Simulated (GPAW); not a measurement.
**1T-HfSSe monolayer: simulated STM images**

Wanted: filled- and empty-state images of 1T-HfSSe monolayer, with its work function.

Main program and level: GPAW 26.7.0; GPAW, PAW setups; layer in a repeated cell with vacuum, relaxation of atoms and in-plane cell, in the first sound run; inputs show where later runs differ.

## Step 1: Set-up

The cell holds 3 atoms: 1 Se, 1 Hf and 1 S. Its edges and angles: a = 3.700 Å, b = 3.700 Å, c = 17.362 Å, α = 90.0°, β = 90.0°, γ = 120.0°. Vacuum lies along c.

## Step 2: Relaxing the atoms

Forces are removed first; all later runs use this geometry.

run.py

```python
import json
import numpy as np
from ase import Atoms
from ase.filters import FrechetCellFilter
from ase.optimize import BFGS
from gpaw import GPAW, PW

slab = Atoms(
    ['Se', 'Hf', 'S'],
    positions=[
        [1.85000, 1.06810, 7.00000],
        [0.00000, 0.00000, 8.80241],
        [-0.00000, 2.13620, 10.36212]],
    cell=[[3.7, 0.0, 0.0], [-1.85, 3.20429, 0.0], [0.0, 0.0, 17.3621]],
    pbc=[True, True, True])

slab.calc = GPAW(mode=PW(600), xc='PBE', kpts={'size': (9, 9, 1), 'gamma': True},
                 occupations={'name': 'fermi-dirac', 'width': 0.05}, nbands='160%',
                 convergence={'density': 1e-05}, maxiter=200,
                 symmetry={'tolerance': 1e-3}, txt='slab.txt')
result = {}
# The in-plane cell is free; stress needs a cell that repeats along all three vectors
path = []
opt = BFGS(FrechetCellFilter(slab, mask=[1, 1, 0, 0, 0, 1]), maxstep=0.2)
opt.attach(lambda: path.append((slab.get_potential_energy(), slab.positions.tolist(), slab.get_forces().tolist())))
result['relaxed'] = bool(opt.run(fmax=0.02, steps=45))
result['path'] = path
result['cell'] = slab.cell.tolist()
print('in-plane lattice', slab.cell.cellpar().round(4)[[0, 1, 5]])
energy = slab.get_potential_energy()
fermi = slab.calc.get_fermi_level()
v = slab.calc.get_electrostatic_potential().mean((0, 1)) - fermi
n = slab.calc.get_pseudo_density().mean((0, 1))
L = slab.cell[2, 2]
z = np.arange(len(v)) * L / len(v)
low, high = slab.positions[:, 2].min(), slab.positions[:, 2].max()
below, above = np.interp([low - 4.8, high + 4.8], z, v)
slopes = [np.interp(x, z, np.gradient(v, z)) for x in (low - 4.8, high + 4.8)]
eps = np.array([[slab.calc.get_eigenvalues(k, s) for k in range(len(slab.calc.get_ibz_k_points()))]
                for s in range(slab.calc.get_number_of_spins())]) - fermi
top, bottom = eps[eps < 0].max(), eps[eps > 0].min()
dipole = slab.get_dipole_moment()[2]
print(f'energy {energy:.4f} eV, Fermi level {fermi:.4f} eV, dipole {dipole:.5f} e A')
print(f'potential 4.8 A off the faces, from the Fermi level: lower {below:.4f} eV, upper {above:.4f} eV')
print(f'slope of the potential there: lower {slopes[0]:.5f}, upper {slopes[1]:.5f} eV/A')
print(f'nearest levels on the mesh: {top:.4f} and {bottom:.4f} eV')
print('magnetic moment', round(slab.get_magnetic_moment(), 3))
result.update(energy=energy, fermi=fermi, dipole=dipole, below=below, above=above, slopes=slopes, edges=[top, bottom],
              z=z.tolist(), v=v.tolist(), n=n.tolist(), positions=slab.positions.tolist(),
              forces=slab.get_forces(apply_constraint=False).tolist(), moments=slab.get_magnetic_moments().tolist())
json.dump(result, open('result.json', 'w'))
```

The run is started by

```console
$ OMP_NUM_THREADS=1 OPENBLAS_NUM_THREADS=1 python run.py
```

The program printed:

```text
Step          Energy          fmax
BFGS:    0      -19.195697        1.730759
BFGS:    1      -19.283826        1.461026
BFGS:    2      -19.453245        0.547740
BFGS:    3      -19.462791        0.317845
BFGS:    4      -19.467849        0.243969
BFGS:    5      -19.484494        0.146170
BFGS:    6      -19.486314        0.055563
BFGS:    7      -19.486510        0.009099
in-plane lattice [  3.7125   3.7125 120.    ]
energy -19.4865 eV, Fermi level -1.4563 eV, dipole 0.00186 e A
potential 4.8 A off the faces, from the Fermi level: lower 5.4185 eV, upper 5.4108 eV
slope of the potential there: lower 0.00157, upper 0.00166 eV/A
nearest levels on the mesh: -0.4044 and 0.4619 eV
magnetic moment 0.0
```

Elapsed: 3.7 min, on 1 thread of Arm Neoverse V2, shared host; peak memory 0.32 GiB.

This step gave:

- dipole along the normal: 0.001862 e·Å
- levels nearest the Fermi level on the mesh: -0.4044, 0.4619 eV from the Fermi level

Table of electrostatic potential energy of an electron (without an applied field's), less the Fermi level, planar mean by z:

| z (Å) | electrostatic potential energy of an electron (without an applied field's), less the Fermi level, planar mean (eV) |
| --- | --- |
| 0.0 | 5.41 |
| 0.5 | 5.42 |
| 1.0 | 5.42 |
| 1.5 | 5.42 |
| 2.0 | 5.42 |
| 2.5 | 5.42 |
| 3.0 | 5.42 |
| 3.5 | 5.42 |
| 4.0 | 5.42 |
| 4.5 | 5.41 |
| 5.0 | 5.36 |
| 5.5 | 5.15 |
| 6.0 | 4.16 |
| 6.5 | -0.151 |
| 7.0 | -12.6 |
| 7.5 | -10.0 |
| 8.0 | -5.16 |
| 8.5 | -13.3 |
| 9.0 | -15.3 |
| 9.5 | -7.42 |
| 10.0 | -12.0 |
| 10.5 | -7.02 |
| 11.0 | 2.35 |
| 11.5 | 4.77 |
| 12.0 | 5.28 |
| 12.5 | 5.38 |
| 13.0 | 5.40 |
| 13.5 | 5.41 |
| 14.0 | 5.41 |
| 14.5 | 5.41 |
| 15.0 | 5.41 |
| 15.5 | 5.41 |
| 16.0 | 5.41 |
| 16.5 | 5.41 |
| 17.0 | 5.41 |

Table of pseudo valence density, planar mean by z:

| z (Å) | pseudo valence density, planar mean (e/Å³) |
| --- | --- |
| 3.5 | 3.3e-5 |
| 4.0 | 1.5e-4 |
| 4.5 | 6.7e-4 |
| 5.0 | 0.00310 |
| 5.5 | 0.0145 |
| 6.0 | 0.0653 |
| 6.5 | 0.226 |
| 7.0 | 0.246 |
| 7.5 | 0.355 |
| 8.0 | 0.354 |
| 8.5 | 0.664 |
| 9.0 | 0.782 |
| 9.5 | 0.438 |
| 10.0 | 0.371 |
| 10.5 | 0.319 |
| 11.0 | 0.152 |
| 11.5 | 0.0360 |
| 12.0 | 0.00721 |
| 12.5 | 0.00144 |
| 13.0 | 3.0e-4 |
| 13.5 | 6.5e-5 |

The relaxation lowered the energy of the cell by 0.291 eV (energies extrapolated to zero smearing; the optimiser's log prints free energies). The largest force left on a free atom is 0.0091 eV/Å.

## Step 3: The slab's potential

With the geometry fixed, the planar mean of the potential gives the vacuum level on each side.

This step: GPAW, PAW setups; slab in vacuum (GPAW 26.7.0).

The cell differs from the one that the last finished run ended in (c 17.362 → 17.020 Å).

run.py

```python
import json
import numpy as np
from ase import Atoms
from ase.dft.stm import STM
from gpaw import GPAW, PW

slab = Atoms(
    ['Se', 'Hf', 'S'],
    positions=[
        [1.85624, 1.07170, 7.00000],
        [-0.00000, -0.00000, 8.62772],
        [0.00000, 2.14341, 10.01983]],
    cell=[[3.71249, -0.0, 0.0], [-1.85624, 3.2151, 0.0], [0.0, 0.0, 17.0198]],
    pbc=[True, True, False])

slab.calc = GPAW(mode=PW(400), xc='PBE', kpts={'size': (9, 9, 1), 'gamma': True},
                 occupations={'name': 'fermi-dirac', 'width': 0.05}, nbands='160%',
                 convergence={'density': 1e-05}, maxiter=200,
                 poissonsolver={'dipolelayer': 'xy'},
                 symmetry={'tolerance': 1e-3}, txt='slab.txt')
result = {}
energy = slab.get_potential_energy()
fermi = slab.calc.get_fermi_level()
v = slab.calc.get_electrostatic_potential().mean((0, 1)) - fermi
n = slab.calc.get_pseudo_density().mean((0, 1))
L = slab.cell[2, 2]
z = np.arange(len(v)) * L / len(v)
low, high = slab.positions[:, 2].min(), slab.positions[:, 2].max()
below, above = np.interp([low - 4.8, high + 4.8], z, v)
slopes = [np.interp(x, z, np.gradient(v, z)) for x in (low - 4.8, high + 4.8)]
eps = np.array([[slab.calc.get_eigenvalues(k, s) for k in range(len(slab.calc.get_ibz_k_points()))]
                for s in range(slab.calc.get_number_of_spins())]) - fermi
top, bottom = eps[eps < 0].max(), eps[eps > 0].min()
dipole = slab.get_dipole_moment()[2]
print(f'energy {energy:.4f} eV, Fermi level {fermi:.4f} eV, dipole {dipole:.5f} e A')
print(f'potential 4.8 A off the faces, from the Fermi level: lower {below:.4f} eV, upper {above:.4f} eV')
print(f'slope of the potential there: lower {slopes[0]:.5f}, upper {slopes[1]:.5f} eV/A')
print(f'nearest levels on the mesh: {top:.4f} and {bottom:.4f} eV')
print('magnetic moment', round(slab.get_magnetic_moment(), 3))
result.update(energy=energy, fermi=fermi, dipole=dipole, below=below, above=above, slopes=slopes, edges=[top, bottom],
              z=z.tolist(), v=v.tolist(), n=n.tolist(), positions=slab.positions.tolist(),
              forces=slab.get_forces(apply_constraint=False).tolist(), moments=slab.get_magnetic_moments().tolist())

# Images need the states of the whole zone, up to time reversal
slab.calc = slab.calc.fixed_density(symmetry={'point_group': False}, txt='states.txt', nbands='220%',
                                    convergence={'bands': 'CBM+0.8'})
stm = STM(slab)
result['stm'] = []
for bias in [-0.5, 0.5]:
    height = high + 3.5
    current = stm.get_averaged_current(bias, height)
    x, y, h = stm.scan(bias, current)
    i, f = divmod(height / L * stm.ldos.shape[2], 1)
    I = abs((1 - f) * stm.ldos[:, :, int(i)] + f * stm.ldos[:, :, int(i) + 1])
    print(f'bias {bias} V: mean current at 3.5 A {current:.4e}, corrugation {np.ptp(h):.4f} A')
    result['stm'].append(dict(bias=bias, current=current, h=(h - high).tolist(), I=I.tolist()))
json.dump(result, open('result.json', 'w'))
```

The program printed:

```text
energy -19.4640 eV, Fermi level -1.3772 eV, dipole 0.00134 e A
potential 4.8 A off the faces, from the Fermi level: lower 5.4257 eV, upper 5.4053 eV
slope of the potential there: lower -0.00006, upper 0.00003 eV/A
nearest levels on the mesh: -0.4047 and 0.4622 eV
magnetic moment 0.0
bias -0.5 V: mean current at 3.5 A 1.3010e-09, corrugation 13.7243 A
bias 0.5 V: mean current at 3.5 A 5.2513e-07, corrugation 0.8353 A
```

Elapsed: 76 s, on 1 thread; peak memory 0.31 GiB.

Numbers from this step:

- dipole along the normal: 0.001341 e·Å
- levels nearest the Fermi level on the mesh: -0.4047, 0.4622 eV from the Fermi level
- upper work function: 5.405 eV
- lower work function: 5.426 eV
- corrugation 0.5: 0.8353 Å
- upper ionisation energy: 5.810 eV

Table of electrostatic potential energy of an electron (without an applied field's), less the Fermi level, planar mean by z:

| z (Å) | electrostatic potential energy of an electron (without an applied field's), less the Fermi level, planar mean (eV) |
| --- | --- |
| 0.0 | 5.42 |
| 0.5 | 5.43 |
| 1.0 | 5.43 |
| 1.5 | 5.43 |
| 2.0 | 5.43 |
| 2.5 | 5.43 |
| 3.0 | 5.43 |
| 3.5 | 5.42 |
| 4.0 | 5.42 |
| 4.5 | 5.40 |
| 5.0 | 5.33 |
| 5.5 | 4.96 |
| 6.0 | 3.28 |
| 6.5 | -3.54 |
| 7.0 | -15.1 |
| 7.5 | -6.71 |
| 8.0 | -6.95 |
| 8.5 | -16.1 |
| 9.0 | -12.2 |
| 9.5 | -7.35 |
| 10.0 | -13.7 |
| 10.5 | -2.63 |
| 11.0 | 3.61 |
| 11.5 | 5.04 |
| 12.0 | 5.33 |
| 12.5 | 5.39 |
| 13.0 | 5.40 |
| 13.5 | 5.40 |
| 14.0 | 5.41 |
| 14.5 | 5.41 |
| 15.0 | 5.41 |
| 15.5 | 5.41 |
| 16.0 | 5.41 |
| 16.5 | 5.41 |

The pseudo valence density, planar mean by z:

| z (Å) | pseudo valence density, planar mean (e/Å³) |
| --- | --- |
| 0.00 | -1.4e-6 |
| 0.64 | 1.5e-6 |
| 1.06 | 1.6e-6 |
| 1.70 | -1.3e-6 |
| 2.34 | 3.4e-6 |
| 2.98 | 9.9e-6 |
| 3.40 | 3.9e-5 |
| 4.04 | 2.8e-4 |
| 4.68 | 0.00193 |
| 5.32 | 0.0137 |
| 5.74 | 0.0498 |
| 6.38 | 0.250 |
| 7.02 | 0.189 |
| 7.45 | 0.382 |
| 8.08 | 0.437 |
| 8.72 | 0.867 |
| 9.36 | 0.427 |
| 9.79 | 0.387 |
| 10.42 | 0.308 |
| 11.06 | 0.0789 |
| 11.49 | 0.0211 |
| 12.13 | 0.00273 |
| 12.76 | 3.6e-4 |
| 13.40 | 5.0e-5 |
| 13.83 | 1.4e-5 |
| 14.47 | 0 |
| 15.11 | 1.6e-6 |
| 15.74 | -1.2e-6 |
| 16.17 | -1.3e-6 |
| 16.81 | 1.4e-6 |

Tip height over the top atom over a1 and a2. Sample bias 0.5 V, constant current at the mean current 3.5 Å over the top atom.

Ten even steps from '0' (2.94 Å) to '9' (3.77 Å):
```
012456778877654210
124567888887654210
245778999987754222
456789999987654323
567899999987654334
678999999987654445
778999999877654456
788999998876555556
788999988776555567
778888877765555567
777777776655555566
666766665555555556
555555555555555555
444444445555555444
222233445555554433
111223455666554322
000234566776654320
001245677777654210
```
Columns: a1 from 0 to 0.944; rows upwards: a2 from 0 to 0.944.

Local density of states summed over the bias window over a1 and a2. Sample bias 0.5 V, constant height 3.5 Å over the top atom.

Ten even steps from '_' (0.10 × 1e-6 arbitrary) to '@' (1.21 × 1e-6 arbitrary):
```
____....::--==++++++++==--::....____
__....::==++****##****++==::....____
....::==++**##%%%%##**++==::....____
..::==++**%%%%@@%%%%**++==::........
::--++**%%@@@@@@@@%%**++--::........
--==**##%%@@@@@@%%##**==--::::..::::
==++**%%@@@@@@@@%%**++==--::::::::--
==++##%%%%@@%%%%##++==----::::::----
==++**##%%%%##**++====--::::::::--==
==++**********++====----::::::----==
====++++++++====------::::::::------
----======--------::::::::::::::----
::::::::::::::::::::::::::::::::::::
............::::::::::::::::::::::..
..............::::::----::::::......
________....::::----------::::....__
________....::----====----::....____
______....::--==========--::....____
```
Columns: a1 from 0 to 0.944; rows upwards: a2 from 0 to 0.944.

The layer is gapped, so the Fermi level lies somewhere inside the gap, set by smearing and numerics, and these work functions are no property of the material; the band edges below the vacuum level are. The potential is flat to 6.2e-5 eV/Å where it is read, so the vacuum is wide enough. At -0.5 V the search found no usable constant-current contour near the set height, so the printed corrugation is no image; it is left out.

## Step 4: A changed run

One more run, with changed settings.

run.py, as its differences from that of step 3:

```diff
@@ -3,3 +3,2 @@
 from ase import Atoms
-from ase.dft.stm import STM
 from gpaw import GPAW, PW
@@ -15,5 +14,5 @@
 
-slab.calc = GPAW(mode=PW(400), xc='PBE', kpts={'size': (9, 9, 1), 'gamma': True},
+slab.calc = GPAW(mode=PW(400), xc='pbe96', kpts={'size': (9, 9, 1), 'gamma': True},
                  occupations={'name': 'fermi-dirac', 'width': 0.05}, nbands='160%',
-                 convergence={'density': 1e-05}, maxiter=200,
+                 convergence={'density': 1e-05}, maxiter=100,
                  poissonsolver={'dipolelayer': 'xy'},
@@ -42,16 +41,2 @@
               forces=slab.get_forces(apply_constraint=False).tolist(), moments=slab.get_magnetic_moments().tolist())
-
-# Images need the states of the whole zone, up to time reversal
-slab.calc = slab.calc.fixed_density(symmetry={'point_group': False}, txt='states.txt', nbands='220%',
-                                    convergence={'bands': 'CBM+0.8'})
-stm = STM(slab)
-result['stm'] = []
-for bias in [-0.5, 0.5]:
-    height = high + 3.5
-    current = stm.get_averaged_current(bias, height)
-    x, y, h = stm.scan(bias, current)
-    i, f = divmod(height / L * stm.ldos.shape[2], 1)
-    I = abs((1 - f) * stm.ldos[:, :, int(i)] + f * stm.ldos[:, :, int(i) + 1])
-    print(f'bias {bias} V: mean current at 3.5 A {current:.4e}, corrugation {np.ptp(h):.4f} A')
-    result['stm'].append(dict(bias=bias, current=current, h=(h - high).tolist(), I=I.tolist()))
 json.dump(result, open('result.json', 'w'))
```

The program printed:

```text
NameError: Unknown functional: pbe96.
```

It took 0.66 s on 1 thread; peak memory 0.1 GiB.

The input was rejected at the start.

The program's message: “NameError: Unknown functional: pbe96.”

The change that led to it: xc = "pbe96".

## Step 5: Outcome

- work function, upper and lower face (Fermi level placed in the gap by the smearing): 5.405 and 5.426 eV
- ionisation energy from the upper face (highest filled level on the mesh): 5.81 eV
- electron affinity from the upper face (lowest empty Kohn-Sham level on the mesh): 4.94 eV
- dipole along the normal: 0.00134 e Å
- corrugation at 0.5 V: 0.835 Å

What this shows: At 0.5 V the tip height varies by 0.84 Å over the cell. Negative sample bias images filled states, positive bias empty ones. The levels nearest the Fermi level on the mesh lie 0.867 eV apart, so the slab is gapped there: the smearing puts the Fermi level inside the gap, and from either face the ionisation energy is the work function plus 0.40 eV. Both are Kohn-Sham levels on the mesh, and semilocal gaps are too small, so the affinity tends to come out too large and the ionisation energy too small. The images are of Tersoff-Hamann type: an s-wave tip, no tip-sample forces, heights closer than in a microscope. With elements this heavy, spin-orbit coupling can move band edges by tenths of an eV. Biases count from a Fermi level whose place in the gap is arbitrary, so only their reach past the band edges has a meaning. The small printed dipole stands for a step of -20 meV from the lower to the upper face, and the probes find -20 meV; values this small are near the numerical noise of both. The layer's cell and atoms come from the relaxation; spin-orbit coupling and temperature are left out.

[Logs are printed without paths, hosts, clocks, repeated set-up lines and the standing remarks that a program may print on its own settings, such as how far it seeks lower states.]

[Hosts, paths, dates, database ids (printed as entryN), source tags and the programs' standing remarks are cut or masked in the printed files.]
